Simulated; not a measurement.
# Magnetic state of 1 ML Co on Ir(001), 1 substrate layers from several starts

Aim: find out whether 1 ML Co on Ir(001), 1 substrate layers carries moments, and which collinear order costs least.

Program: an electronic-structure code. Level of theory: PBE; plane-wave spin-polarised DFT, collinear, PAW, relaxation of atoms; PAW set soft_1. Results are calculated unless marked as measured.

Report form: the programs' logs are mostly left out.

### 1. The structure

The cell holds 2 atoms: 1 Ir and 1 Co. Cell: a = 2.709 Å, b = 2.709 Å, c = 15.765 Å, α = 90.0°, β = 90.0°, γ = 90.0°. pseudomorphic film on a typed substrate lattice, hard-sphere layer spacings, unrelaxed, 14 A of vacuum. Vacuum lies along c.

### 2. A first, coarse relaxation

The free atoms are relaxed at fixed cell.

File input.yaml:

```yaml
crystal:
  lattice:
    - [2.709068, 0.0, 0.0]
    - [0.0, 2.709068, 0.0]
    - [0.0, 0.0, 15.764674]
  atoms:
    - { symbol: Ir, position: [0.0, 0.0, 0.444031] }
    - { symbol: Co, position: [0.5, 0.5, 0.555969], spin: 2.0 }
magnetization:
  spin_polarized: true
kpoints:
  mp_grid: { grid: [10, 10, 1] }
hamiltonian:
  xc: pbe
  pseudopotentials: { kind: paw, paw: { folder: soft_1 } }
scf:
  occupations: { method: fermi_dirac, width: 0.1 }
  lower_state_search: "off"
relax:
  adjacent_minimum: "off"
  f_tol: 0.05
  max_steps: 40
```

Command:

```console
dft run input.yaml --threads 4 --pin off --max-ram 8192MiB --backend cpu --events-out ev --progress --plain --runs-dir out
```

It took 10 s on 4 threads of Arm Neoverse V2, shared host; peak memory 0.46 GiB; 40 s of CPU time.

Relaxation path:

```tsv
step	energy less that of the first step (eV)	largest force component (eV/Å)
1	0.0000	1.1484
2	-0.1210	0.3525
3	-0.1300	0.0505
4	-0.1301	0.0017
```

The run keeps the 8 symmetry operations that it works with, so distortions that break them were not tested.

The atoms that moved most (Å):

```tsv
atom	dx	dy	dz	length
Ir1	0.000	0.000	0.103	0.103
Co2	0.000	0.000	-0.103	0.103
```

Final coordinates:

```
Ir Co
1.0
     2.70907    0.00000    0.00000
     0.00000    2.70907    0.00000
     0.00000    0.00000   15.76467
Ir Co
1 1
Direct
  0.00000 0.00000 0.45056
  0.50000 0.50000 0.54944
```

The relaxation ends 65 meV an atom lower, with a largest force component of 0.0017 eV/Å.

### 3. Relaxing the structure

Starting from the last geometry, the atoms are relaxed further.

input.yaml, the sections that differ from step 2:

```yaml
crystal:
  lattice:
    - [2.709068, 0.0, 0.0]
    - [0.0, 2.709068, 0.0]
    - [0.0, 0.0, 15.764674]
  atoms:
    - { symbol: Ir, position: [0.0, 0.0, 0.45055669] }
    - { symbol: Co, position: [0.5, 0.5, 0.54944331], spin: 2.0 }
kpoints:
  mp_grid: { grid: [14, 14, 1] }
relax:
  adjacent_minimum: "off"
  f_tol: 0.01
  max_steps: 60
# magnetization, hamiltonian, scf: as in step 2
```

It took 12 s on 4 threads; peak memory 0.53 GiB.

No atom moved by 0.005 Å in the relaxation.

### 4. Run 1 (ferro +)

The density is converged from the given moments; the state reached depends on that start.

All moments start parallel, the simplest order.

input.yaml, the sections that differ from step 3:

```yaml
crystal:
  lattice:
    - [2.709068, 0.0, 0.0]
    - [0.0, 2.709068, 0.0]
    - [0.0, 0.0, 15.764674]
  atoms:
    - { symbol: Ir, position: [0.0, 0.0, 0.4506683] }
    - { symbol: Co, position: [0.5, 0.5, 0.5493317], spin: 2.0 }
checkpoint:
  write: ground.run
  compress: false
  write_wavefunctions: false
  write_every: 100000
# magnetization, kpoints, hamiltonian, scf: as in step 3
# relax: removed
```

Wall time 7 s (4 threads); peak memory 0.5 GiB.

Site moment by atom:

```tsv
atom	site moment (μB)
Ir1	0.50
Co2	1.76
```

The run ends ferromagnetic, with moments up to 1.76 μB.

### 5. Run 2 (antiferro q=(1/2,1/2,0) +−)

Wavevectors q are in fractions of the reciprocal vectors of the first cell as typed.

Now an order with opposed moments, at the same cutoff and smearing.

The cell is doubled to 4 atoms to hold this order.

input.yaml, the sections that differ from step 4:

```yaml
crystal:
  lattice:
    - [5.418136, 0.0, 0.0]
    - [2.709068, 2.709068, 0.0]
    - [0.0, 0.0, 15.764674]
  atoms:
    - { symbol: Ir, position: [0.0, 0.0, 0.4506683] }
    - { symbol: Ir, position: [0.5, 0.0, 0.4506683] }
    - { symbol: Co, position: [0.0, 0.5, 0.5493317], spin: 2.0 }
    - { symbol: Co, position: [0.5, 0.5, 0.5493317], spin: -2.0 }
kpoints:
  mp_grid: { grid: [7, 14, 1] }
# magnetization, hamiltonian, scf, checkpoint: as in step 4
```

Elapsed: 8.1 s, on 4 threads; peak memory 0.66 GiB; 31 s of CPU time.

Site moment by atom:

```tsv
atom	site moment (μB)
Ir1	0.00
Ir2	0.00
Co3	1.56
Co4	-1.56
```

The run ends antiferromagnetic, with moments up to 1.56 μB, 40.2 meV an atom above the first run in free energy.

### 6. Order 3, typed as antiferro q=(0,1/2,0) +−

The cell is doubled to 4 atoms to hold this order.

This run holds the same structure in another cell (a 5.418 → 2.709 Å, b 3.831 → 5.418 Å, γ 45.0 → 90.0°).

input.yaml, the sections that differ from step 5:

```yaml
crystal:
  lattice:
    - [2.709068, 0.0, 0.0]
    - [0.0, 5.418136, 0.0]
    - [0.0, 0.0, 15.764674]
  atoms:
    - { symbol: Ir, position: [0.0, 0.0, 0.4506683] }
    - { symbol: Ir, position: [0.0, 0.5, 0.4506683] }
    - { symbol: Co, position: [0.5, 0.25, 0.5493317], spin: 2.0 }
    - { symbol: Co, position: [0.5, 0.75, 0.5493317], spin: -2.0 }
kpoints:
  mp_grid: { grid: [14, 7, 1] }
# magnetization, hamiltonian, scf, checkpoint: as in step 5
```

Run time: 12 s. Hardware: 4 threads; peak memory 0.73 GiB.

Site moment by atom:

```tsv
atom	site moment (μB)
Ir1	0.00
Ir2	0.00
Co3	1.60
Co4	-1.60
```

The run ends antiferromagnetic, with moments up to 1.60 μB, 33.1 meV an atom above the first run in free energy.

### 7. Energies of the orders

Lowest of the starts tried; no proof of the ground state. Ranking, by row:

```tsv
typed order	final state	order kept	energy over the lowest (meV an atom)	energy (meV a magnetic atom)	largest moment (μB)	net moment (μB a cell)	atoms
ferro +	ferromagnetic	yes	0	0	1.762	2.373	2
antiferro q=(0,1/2,0) +-	antiferromagnetic	yes	33.09	66.17	1.598	0	4
antiferro q=(1/2,1/2,0) +-	antiferromagnetic	yes	40.19	80.37	1.558	0	4
```

### 8. Outcome

* lowest state found: ferromagnetic (typed ferro +)
* largest site moment in that state: 1.76 μB
* net moment a cell in that state: 2.37 μB
* next state: antiferromagnetic, 66.2 meV a magnetic atom higher

**Reading.** Of the runs that finished, the ferromagnetic state from the start «ferro +» lies lowest, with moments up to 1.76 μB, 66 meV a magnetic atom below the next, an antiferromagnetic state. A coupling run on the lowest state with moments reads a negative rotation (-14 meV a cell at q = (0.14, 0.14, 0.00) of its cell, a point of a coarse mesh), so another order, collinear or not, may lie lower; for orders in the ranking the self-consistent energies outweigh this reading. These are free energies at a smearing of 0.1 eV.

To bear in mind: Only free energies at a smearing of 0.1 eV are compared; with states at the Fermi level the differences shift at zero width. Only the starts of this study were tried; further patterns, canted and longer-period orders are not in the ranking. The self-consistent state leaves out spin–orbit coupling, though moments sit on 4d or 5d atoms. The program's own search for lower states was off in the run that this rests on.

[Logs and program files are shortened in this print: banners, set-up blocks, solver, clock and traceback lines can be left out without a mark of their own.]

[Logs are printed without paths, hosts, clocks, repeated set-up lines and the standing remarks that a program may print on its own settings, such as how far it seeks lower states.]

[Hosts, paths, dates, database ids (printed as entryN), source tags and the programs' standing remarks are cut or masked in the printed files.]

[Where a cell is said to come from a database of computed structures, the database is the Materials Project.]
